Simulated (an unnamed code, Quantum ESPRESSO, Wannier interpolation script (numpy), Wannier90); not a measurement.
# honeycomb GaP sheet capped with H on both sides: spin Hall conductivity from Wannier functions

How well does honeycomb GaP sheet capped with H on both sides turn a charge current into a spin current?

Method: PBE, plane waves, spinors with spin–orbit coupling; Wannier interpolation on the unnamed code's states.

## 1. The structure

The cell holds 4 atoms: 1 Ga, 1 P and 2 H. Its edges and angles: a = 4.019 Å, b = 4.019 Å, c = 16.510 Å, α = 90.0°, β = 90.0°, γ = 120.0°. own sheet built from covalent radii, 13 A of vacuum; start for a relaxation. Vacuum lies along c.

 

## 2. Coarse relaxation

The built sheet is only a guess, so atoms and in-plane cell are relaxed first, cheaply: no spin–orbit coupling and a coarse mesh. The height of the cell is held.

The input, input.yaml:

```yaml
crystal:
  lattice:
    - [4.019224, 0.0, 0.0]
    - [-2.009612, 3.48075, 0.0]
    - [0.0, 0.0, 16.51]
  atoms:
    - { symbol: Ga, position: [0.33333333, 0.66666667, 0.51589945] }
    - { symbol: P, position: [0.66666667, 0.33333333, 0.47955784] }
    - { symbol: H, position: [0.33333333, 0.66666667, 0.60857056] }
    - { symbol: H, position: [0.66666667, 0.33333333, 0.39597214] }
kpoints:
  mp_grid: { grid: [5, 5, 1] }
scf:
  occupations: { method: fermi_dirac, width: 0.05 }
  max_iter: 100
hamiltonian:
  xc: pbe
relax:
  adjacent_minimum: "off"
  f_tol: 0.05
  max_steps: 40
  cell: { fix: [c, alpha, beta] }
```

Launch:

```bash
$ dft run input.yaml --threads 4 --pin off --max-ram 10240MiB --backend cpu --events-out ev --progress --plain --runs-dir out
```

Numbers of over 12 decimals in the logs are rounded to 6 here.

Log:

```text
Engine: dft, aarch64-unknown-linux-gnu
Pseudopotentials: kind: paw
Pseudopotential: Ga, paw, valence charge 13, recommended cutoff 420 eV (normal), Ga.paw
Pseudopotential: P, paw, valence charge 5, recommended cutoff 420 eV (normal), P.paw
Pseudopotential: H, paw, valence charge 1, recommended cutoff 420 eV (normal), H.paw
Functional definition: PBE
  parameter kappa = 0.804
[...]
cell:  # Å, volume = 218.9949 Å³
    - [3.913616, 0.0, 0]
    - [-1.956808, 3.389291, 0]
    - [0, 0, 16.51]
  atoms:
    - { symbol: Ga, position: [0.333333, 0.666667, 0.521233] }
    - { symbol: P, position: [0.666667, 0.333333, 0.474594] }
    - { symbol: H, position: [0.333333, 0.666667, 0.615747] }
    - { symbol: H, position: [0.666667, 0.333333, 0.388427] }
[key lines of the parts left out:]
SCF converged after 7 iterations
Free energy (F): -4570.833316 eV
Fermi energy:    -1.879163 eV
P = ⅓ Tr σ = -0.0099 GPa (-0.099 kbar)
```

Wall time 3.6 s (4 threads of Arm Neoverse V2, shared host); peak memory 0.42 GiB.

Step by step:

```
step  energy less that of the first step (eV)  largest force component (eV/Å)  pressure (GPa)  volume (Å³)
   1                                   0.0000                          1.0354            0.36       230.97
   2                                  -0.0857                          0.9842           -0.37       220.26
   3                                  -0.1224                          0.1880           -0.10       221.63
   4                                  -0.1249                          0.0289           -0.05       220.00
   5                                  -0.1253                          0.0067            0.00       218.99
  6*                                  -0.1237                          0.0061           -0.01       218.99
```

Relaxation steps marked * repeat the geometry before them on a plane-wave basis chosen anew for their cell, so energy and pressure can jump there.

The run keeps the 6 symmetry operations that it works with, so distortions that break them were not tested.

| cell as run | before | after | change |
| --- | --- | --- | --- |
| a (Å) | 4.019 | 3.914 | -2.6 % |
| b (Å) | 4.019 | 3.914 | -2.6 % |

The atoms that moved most (Å, along periodic axes as changes of fractional coordinates times the final cell, across vacuum about the mean position):

| atom | dx | dy | dz | length |
| --- | --- | --- | --- | --- |
| H4 | 0.000 | 0.000 | -0.125 | 0.125 |
| H3 | 0.000 | 0.000 | 0.118 | 0.118 |
| Ga1 | 0.000 | 0.000 | 0.088 | 0.088 |
| P2 | 0.000 | 0.000 | -0.082 | 0.082 |

## 3. Relaxation

A finer mesh and a tighter force limit carry the relaxation on; a new start also renews the basis for the changed cell.

The input, input.yaml:

```yaml
crystal:
  lattice:
    - [3.9136155821, 0.0, 0.0]
    - [-1.9568077911, 3.3892905148, 0.0]
    - [0.0, 0.0, 16.51]
  atoms:
    - { symbol: Ga, position: [0.3333333333, 0.6666666667, 0.5212327461] }
    - { symbol: P, position: [0.6666666667, 0.3333333333, 0.4745935808] }
    - { symbol: H, position: [0.3333333333, 0.6666666667, 0.6157466701] }
    - { symbol: H, position: [0.6666666667, 0.3333333333, 0.3884269931] }
kpoints:
  mp_grid: { grid: [7, 7, 1] }
scf:
  occupations: { method: fermi_dirac, width: 0.05 }
  max_iter: 100
hamiltonian:
  xc: pbe
relax:
  adjacent_minimum: "off"
  f_tol: 0.01
  max_steps: 60
  cell: { fix: [c, alpha, beta] }
```

Log:

```text
[...]
Crystal: 4 atoms, lattice volume = 218.995 Å³
Basis set: ecut = 420 eV, 4339 PW (Γ), exchange–correlation on 54×54×240 points (8 copies of the dense FFT grid, shifted against one another)
Bands: 14, of which v1, the nominal top of the filled ones, is band 10 counted from 1 (9 counted from 0)
Symmetry: 6 space group operations
[...]
k-points: 8 of 49 (time reversal used)
[...]
--- Relaxed structure (1 steps of the walk, 1 accepted, 1 SCFs on fresh bases) ---
[...]
cell:  # Å, volume = 218.9949 Å³
    - [3.913616, 2.8867517263828e-11, 0.0]
    - [-1.956808, 3.389291, 0.0]
    - [0.0, 0.0, 16.51]
  atoms:
    - { symbol: Ga, position: [0.333333, 0.666667, 0.5212327461] }
    - { symbol: P, position: [0.666667, 0.333333, 0.474594] }
    - { symbol: H, position: [0.333333, 0.666667, 0.6157466701] }
    - { symbol: H, position: [0.666667, 0.333333, 0.3884269931] }
[key lines of the parts left out:]
SCF converged after 6 iterations
Free energy (F): -4570.851437 eV
Fermi energy:    -1.886685 eV
P = ⅓ Tr σ = -0.0258 GPa (-0.258 kbar)
```

Elapsed: 1.4 s, on 4 threads; peak memory 0.42 GiB.

Little changed from the start: no atom moved by 0.005 Å and no cell edge by 0.1 %.

## 4. Self-consistent run

A spin Hall current needs spin–orbit coupling here, so the states are spinors from the start. The run fixes the density and the energy scale for the windows of the Wannier step. A path through the zone is solved too, as a test for the model.

input.yaml, the sections that differ from step 3:

```yaml
kpoints:
  mp_grid: { grid: [6, 6, 1] }
  band_path:
    path:
      - [0.0, 0.0, 0.0]
      - [0.5, 0.0, 0.0]
      - [0.3333333333, 0.3333333333, 0.0]
      - [0.0, 0.0, 0.0]
    npoints: 15
scf:
  occupations: { method: fermi_dirac, width: 0.05 }
  n_extra_bands: 12
  max_iter: 120
magnetization:
  noncollinear: true
  spin_orbit: true
output:
  write_bands: true
  eigenvalues: true
checkpoint:
  write: ck
# crystal, hamiltonian: as in step 3
# relax: removed
```

Log:

```text
[...]
non-collinear run that drives no moment, with spin-orbit: no starting moment large enough to seed its density (crystal.atoms[].spin), no starting occupations that ask for one, no magnetisation constraint and no magnetic field, so the semilocal B_xc is pinned to zero
Crystal: 4 atoms, lattice volume = 218.995 Å³
Basis set: ecut = 420 eV, 4339 PW (Γ)
Bands: 32, of which v1, the nominal top of the filled ones, is band 20 counted from 1 (19 counted from 0)
Symmetry: 6 space group operations + 6 with time reversal
[...]
k-points: 7 of 36 (time reversal used)
Projection manifold: j_resolved (fully-relativistic pseudo-atomic orbitals)
[...]
SCF iter   1: F=—  HF=-4571.679600 eV  |F-HF|=—  |Δ(HF+E_count)|=         —  Δρ=3.28e-2  dr2=2.29e0  dr2_m=0.00e0 (ungated)  ethr=3.10e-3  |M|=0.00e0 ∫|m|=0.00e0 μB  |m|>n=0.0e0 m-floor=0.0e0 τ_xc=0.0e0  β_m=0.30  ⟨swp⟩=10.0  Hψ=1474  notcnv=0  defer=4
[...]
SCF iter   9: F=-4570.930921 eV  HF=-4570.930921 eV  |F-HF|=3.97e-9  |Δ(HF+E_count)|=   3.01e-8  Δρ=1.97e-6  dr2=6.45e-9  dr2_m=0.00e0 (ungated)  ethr=5.00e-10  |M|=0.00e0 ∫|m|=0.00e0 μB  |m|>n=0.0e0 m-floor=0.0e0 τ_xc=0.0e0  ⟨swp⟩=13.4  Hψ=1221  notcnv=0
SCF 1 converged in 9 iterations: F = -4570.930921 eV  dr2 = 6.45e-9
[...]
NSCF: frozen V_eff on 46 k-points
SCF converged after 9 iterations
Magnetization: |M| = 0.0000 μB,  M = (+0.0000, +0.0000, +0.0000) μB
Absolute magnetization: 0.0000 μB (∫|m|)
  site 0: m = (+0.0000, +0.0000, +0.0000) μB, |m| = 0.0000 μB  (R = 0.64 Å)
  site 1: m = (+0.0000, +0.0000, +0.0000) μB, |m| = 0.0000 μB  (R = 0.59 Å)
  site 2: m = (+0.0000, +0.0000, +0.0000) μB, |m| = 0.0000 μB  (R = 0.64 Å)
  site 3: m = (+0.0000, +0.0000, +0.0000) μB, |m| = 0.0000 μB  (R = 0.59 Å)
Free energy (F): -4570.930921 eV
[...]
Internal energy: -4570.930921 eV  (E = F + TS)
E sigma→0 (E₀):  -4570.930921 eV
Fermi energy:    -1.880363 eV
[...]
--- Band table (eV; the first three rows and the last of 7) ---
  k-point 0: bands = [... 16 lower, -3.1216, -3.1216, -3.0611, -3.0611, -0.7127, -0.7127, 0.9493, 0.9493, ... 8 higher]
  k-point 1: bands = [... 16 lower, -4.4832, -4.4466, -3.5000, -3.4976, 0.3131, 0.3191, 1.1537, 1.1563, ... 8 higher]
  k-point 2: bands = [... 16 lower, -4.8008, -4.7932, -4.1205, -4.1187, 0.0040, 0.0160, 1.5474, 1.5542, ... 8 higher]
  k-point 6: bands = [... 16 lower, -6.0362, -6.0150, -4.6948, -4.6866, 1.7555, 1.7778, 1.8651, 1.8750, ... 8 higher]
```

Wall time 12 s (4 threads); peak memory 0.88 GiB.

The column dr2 measures how far the density is from self-consistency, as an energy; F and HF (Harris–Foulkes) agree once it is small.

This step gave:

```yaml
fermi_energy: -1.880 eV
gap_the_smaller_of_mesh_and_path: 2.348 eV
```

The run, held to time reversal, converged; its Fermi energy lies at -1.88 eV on this program's zero.

## 5. Topological invariants

The run restarts from the converged density, follows the filled states over planes of the zone, and reads parities where the symmetry of the state allows it.

input.yaml, the sections that differ from step 4:

```yaml
kpoints:
  mp_grid: { grid: [6, 6, 1] }
checkpoint:
  read: ck
output:
  topological_invariants: true
# crystal, scf, hamiltonian, magnetization: as in step 4
```

Log:

```text
[...]
Crystal: 4 atoms, lattice volume = 218.995 Å³
Basis set: ecut = 420 eV, 4339 PW (Γ)
Bands: 32, of which v1, the nominal top of the filled ones, is band 20 counted from 1 (19 counted from 0)
[... 1 set-up line left out ...]
[...]
k-points: 7 of 36 (time reversal used)
[...]
--- Topological invariants of the lowest 20 bands, as many as the electrons (of this functional, at the state reached) ---
  two sampled axes: the sheet's index is ν = 0
  bands 20 and 21 are separated throughout the plane, as estimated from the states at the SCF's k-points
  smallest direct gap kept (no minimum is searched for): 2.3484 eV, known to 1.3e-4 eV, at k = (0.0000, 0.0000, 0.0000) in reciprocal vectors
  plane       ν
  k3 = 0      0
[key lines of the parts left out:]
Converged-ψ floor refinement (derivative, response, wavefunction or occupation consumer): ⟨swp⟩=6.9  Hψ=1687  notcnv=0
SCF converged after 3 iterations
Magnetization: |M| = 0.0000 μB,  M = (+0.0000, +0.0000, +0.0000) μB
Free energy (F): -4570.930921 eV
Fermi energy:    -1.880327 eV
```

The job ended after 10 s (4 threads; peak memory 0.86 GiB; 39 s of CPU time).

Planes of the zone:

```csv
normal,place,result
b3,centre,ν = 0
```

The Z₂ index is 0: no edge states are protected by time reversal.

## 6. The Wannier set

Hall sums need up to millions of k-points, far too many to solve directly. Wannier functions carry the Hamiltonian from a coarse mesh to any point. States in the frozen window are kept exactly on the mesh, and the wide outer window gives the s and p orbitals states to project on.

Trial orbitals: Ga 4s, Ga 4p, P 3s, P 3p and H 1s (20 spinor functions). The windows are counted from the Fermi energy of the run before: outer to 11.5 eV above it, frozen to 3.7 eV.

input.yaml: that of step 5 with these lines changed.

```diff
@@ -24,2 +24,11 @@
 output:
-  topological_invariants: true
+  wannier:
+    kmesh: [4, 4, 1]
+    projections:
+      - { species: Ga, l: s, shell: 4 }
+      - { species: Ga, l: p, shell: 4 }
+      - { species: P, l: s, shell: 3 }
+      - { species: P, l: p, shell: 3 }
+      - { species: H, l: s, shell: 1 }
+    seedname: w
+    disentanglement: { window: [-14.42, 9.58], frozen_window: [-14.42, 1.81] }
```

Log:

```text
[...]
Crystal: 4 atoms, lattice volume = 218.995 Å³
Basis set: ecut = 420 eV, 4339 PW (Γ)
Bands: 32, of which v1, the nominal top of the filled ones, is band 20 counted from 1 (19 counted from 0)
[... 1 set-up line left out ...]
[...]
k-points: 7 of 36 (time reversal used)
Projection manifold: j_resolved (fully-relativistic pseudo-atomic orbitals)
[...]
SCF iter   3: F=-4570.930921 eV  HF=-4570.930921 eV  |F-HF|=2.87e-10  |Δ(HF+E_count)|=   2.67e-9  Δρ=6.25e-7  dr2=8.81e-10  dr2_m=0.00e0 (ungated)  ethr=1.43e-11  |M|=0.00e0 ∫|m|=0.00e0 μB  |m|>n=0.0e0 m-floor=0.0e0 τ_xc=0.0e0  ⟨swp⟩=1.0  Hψ=615  notcnv=0
SCF 1 converged in 3 iterations: F = -4570.930921 eV  dr2 = 8.81e-10
[...]
WARN: eigensolver did not converge in 2 slots of this pass, the one above among them; of largest residual over every band (k=5): 2 band(s) unlocked (lowest unlocked band 30, counted from 0; max residual 3.48e-6 eV among the unlocked bands, 3.48e-6 eV over every band); of lowest unlocked band (k=2): band 30
the Wannier pass solved 6 of the 16 points of its mesh, and has the states at the others by symmetry: states obtained by the crystal's operations at points that were solved too leave a residual of 1.88e-13 eV (read by the count's bands and the next), within 6.67e-6 eV
[...]
SCF converged after 3 iterations
Magnetization: |M| = 0.0000 μB,  M = (+0.0000, +0.0000, +0.0000) μB
Absolute magnetization: 0.0000 μB (∫|m|)
  site 0: m = (+0.0000, +0.0000, +0.0000) μB, |m| = 0.0000 μB  (R = 0.64 Å)
  site 1: m = (+0.0000, +0.0000, +0.0000) μB, |m| = 0.0000 μB  (R = 0.59 Å)
  site 2: m = (+0.0000, +0.0000, +0.0000) μB, |m| = 0.0000 μB  (R = 0.64 Å)
  site 3: m = (+0.0000, +0.0000, +0.0000) μB, |m| = 0.0000 μB  (R = 0.59 Å)
Free energy (F): -4570.930921 eV
[...]
Internal energy: -4570.930921 eV  (E = F + TS)
E sigma→0 (E₀):  -4570.930921 eV
Fermi energy:    -1.880327 eV
[...]
--- Band table (eV; the first three rows and the last of 7) ---
  k-point 0: bands = [... 16 lower, -3.1216, -3.1216, -3.0611, -3.0611, -0.7127, -0.7127, 0.9493, 0.9493, ... 8 higher]
  k-point 1: bands = [... 16 lower, -4.4832, -4.4466, -3.5000, -3.4976, 0.3131, 0.3191, 1.1537, 1.1563, ... 8 higher]
  k-point 2: bands = [... 16 lower, -4.8008, -4.7932, -4.1204, -4.1187, 0.0040, 0.0160, 1.5475, 1.5542, ... 8 higher]
  k-point 6: bands = [... 16 lower, -6.0361, -6.0150, -4.6948, -4.6866, 1.7555, 1.7779, 1.8651, 1.8750, ... 8 higher]
```

Run time: 18 s. Hardware: 4 threads; peak memory 0.94 GiB.

The run warns that some states missed the solver's threshold; the test on the path below shows whether that reached the model.

The run wrote the overlaps, projections and energies for the next step.

## 7. Interpolation on dense meshes

The spin Berry curvature peaks sharply where spin–orbit coupling splits states near the Fermi energy, so the sum is repeated on finer meshes, and a temperature smooths the occupation step.

A script picks the subspace from the projections, lowers the spread by a short descent, and takes spin and orbital operators from the orthonormalised projections. Pairs of states closer than 0.02 eV are damped in the spin and orbital sums (the key broadening serves the optics alone). Meshes are rounded to multiples of the Wannier mesh, and the results are averaged over the point group, which imposes its zeros and equalities. The tops of the windows are set anew from the energies on the Wannier mesh. The cell holds 16.5 Å along the normal, vacuum included. Logs give S/cm of that cell; tables and results give the sheet's conductance, and components with a current or field along the normal have no meaning.

The input, berry.in:

```
seed = w
model = projections
fermi_energy = -1.88691
temperature = 100
threads = 4
meshes = 48 48 1  104 104 1  156 156 1
reduce_mesh = true
outer_window = -14.42 9.35
frozen_window = -14.42 2.06
subspace_iterations = 15
spread_steps = 150
start = atomic
broadening = 0.2
plane = -0.5 -0.5 -0.0  1 0 0  0 1 0
plane_points = 61
bands_file = bands.tsv
path = 0 0 0  0.5 -0 0  0.33333333 0.33333333 0  0 0 0
check_window = 2.67
```

Launch:

```bash
$ python berry.py berry.in
```

Log:

```text
Wannier interpolation of Berry-phase quantities

 bands 56, functions 20, k-points 16 (4 4 1), neighbours 8
 states in the outer window: 38 to 45; frozen: 14 to 16
 subspace: Omega_I = 35.1925 A^2 after 15 iterations; least singular value of the projections 2.56e-01; spread descent 39 steps; share on the trial orbitals 0.9334
 total spread 45.2036 A^2
   n      centre (A)                     spread (A^2)
   1    0.0000    2.9432    8.5682     2.3830
   2    0.0000    2.9432    8.5682     2.3830
   3    0.0000    2.2523    6.4170     4.1084
   4    0.0000    2.2523    6.4170     4.1084
   5    0.0000    2.4127    8.7484     3.3624
   6    0.0000    2.4127    8.7484     3.3624
[...]
sums are averaged over 12 operations of the point group (6 with time reversal)

 bands on the path within 2.67 eV of the Fermi level: miss against the run's own, r.m.s. 69.4 meV, largest 204 meV (261 levels)
 model ready after 1 s

 anomalous Hall conductivity at the Fermi level (S/cm)
   mesh            T = 0: yz          zx          xy    |  T: yz          zx          xy       seconds   points summed
   48   48    1          0.0         0.0         0.0  |         0.0         0.0         0.0       0.5      2304
  104  104    1          0.0         0.0         0.0  |         0.0         0.0         0.0       0.3      1120
  156  156    1          0.0         0.0         0.0  |         0.0         0.0         0.0       0.5      2352
 mesh 48 48 1: spin Hall z:xy x:yz y:zx      -0.2       0.8       0.6; orbital     -96.6      -8.8    -115.9; Nernst   0.000   0.000   0.000
 mesh 104 104 1: spin Hall z:xy x:yz y:zx      -0.2       0.8       0.6; orbital     -98.6      -8.8    -116.9; Nernst   0.000   0.000   0.000
 mesh 156 156 1: spin Hall z:xy x:yz y:zx      -0.2       0.8       0.6; orbital     -98.6      -8.8    -116.9; Nernst   0.000   0.000   0.000
 largest part removed by the averaging on the shifted mesh 48 48 1 (noise of model and mesh): ahc 0, shc 0, ohc 4

 at the Fermi level, T = 100 K: states below 10.000, density of states 0.000 /eV a cell
[...]
plasma energies xx yy zz (eV):    0.000    0.000    0.000
[...]
spin Hall conductivity ((hbar/e) S/cm); rows current, columns field
   x         0.4        0.0        0.0
             0.0       -0.4        0.8
             0.0       -0.6        0.0
   y         0.0       -0.4       -0.8
            -0.4        0.0        0.0
             0.6        0.0        0.0
   z         0.0       -0.2        0.0
             0.2        0.0        0.0
             0.0        0.0        0.0
 orbital (atom-centred) Hall conductivity ((hbar/e) S/cm); rows current, columns field
   x        31.3        0.0        0.0
             0.0      -31.3       -8.8
             0.0      116.9        0.0
   y         0.0      -31.3        8.8
           -31.3        0.0        0.0
          -116.9        0.0        0.0
   z         0.0      -98.6        0.0
            98.6        0.0        0.0
             0.0        0.0        0.0
[...]
curvature map on 61 x 61 points: largest |Omega| x y z (A^2)        1.0        0.9        1.5

 done after 3 s
```

The job ended after 3 s (4 threads; peak memory 0.1 GiB; 6.5 s of CPU time).

The model misses the run's bands near the Fermi energy by more than 50 meV r.m.s. or 400 meV, so its sums are not taken as properties.

Read from the output:

```yaml
least_singular_value_of_the_projections: 0.2564
miss_along_the_path_near_the_fermi_energy_r_m_s: 0.06943 eV
miss_along_the_path_near_the_fermi_energy_largest: 0.2035 eV
```

## 8. Results

| Property | Result |
| --- | --- |
| Hall conductivities | none obtained |

**Reading.** No Hall value is taken from this chain: the model missed its limits, as told above.

[Logs and program files are shortened in this print: banners, set-up blocks, solver, clock and traceback lines can be left out without a mark of their own.]

[Logs are printed without paths, hosts, clocks, repeated set-up lines and the standing remarks that a program may print on its own settings, such as how far it seeks lower states.]

[Hosts, paths, dates, database ids (printed as entryN), source tags and the programs' standing remarks are cut or masked in the printed files.]

[Where a cell is said to come from a database of computed structures, the database is the Materials Project.]

[Lattice constants of own cells that a recipe calls measured were typed without a cited source.]

[This study's Quantum ESPRESSO runs used version 7.5.]
